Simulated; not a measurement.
Computed results, one entry a study.

```
! title: 2H-CrSTe monolayer in a perpendicular field
! method: plane-wave DFT, PBE-D3(BJ), built-in PAW (and 10 further levels or steps)
! program: unnamed code
! settings of one run: cutoff 420 eV, 18×18×1 k-mesh, smearing width 0.02585 eV, 1 layers, stack 2H-CrSTe monolayer
! cost: 19 runs, 2.2 min in all on 4 threads of Intel Xeon Platinum 8488C (Sapphire Rapids), shared host (the runs of this entry)
! notes: This run has no spin polarisation, although Cr can carry a moment. The program’s warnings: xc potential rough in thin density. Across the functionals the thickness runs from 5.57 to 5.62 Å; those runs use a coarser k-mesh, so they are to be compared with each other. Semilocal functionals give gaps that are too small, and excitons are not included. The main runs have no spin polarisation; a magnetic state could lie lower and would change these results. Spin-orbit coupling is left out, which matters for the bands of elements this heavy.
! gap without field: 0.355 eV
! ionisation energy, upper face: 5.78 eV
! electron affinity, upper face: 5.42 eV
! step between the vacuum levels: 1.63 eV
! equivalent conductor thickness, atoms held: 5.62 Å
! equivalent conductor thickness, atoms relaxed: 5.63 Å
! equivalent conductor thickness, LDA: 5.62 Å
! equivalent conductor thickness, PBE: 5.62 Å
! equivalent conductor thickness, r2SCAN: 5.57 Å
! equivalent conductor thickness, HSE06: 5.58 Å
CELL_PARAMETERS angstrom
3.23582 0.00000 0.00000
-1.61791 2.80230 0.00000
0.00000 0.00000 21.18279
ATOMIC_POSITIONS crystal
Te 0.33333 0.66667 0.42487
Cr 0.00000 0.00000 0.51084
S 0.33333 0.66667 0.57513
```

[Logs are printed without paths, hosts, clocks, repeated set-up lines and the standing remarks that a program may print on its own settings, such as how far it seeks lower states.]

[Hosts, paths, dates, database ids (printed as entryN), source tags and the programs' standing remarks are cut or masked in the printed files.]

[Maps of the electrostatic potential energy from the program leave out the sawtooth potential of an applied field or a dipole correction, so their vacuum need not be flat; planar profiles and work functions include it.]
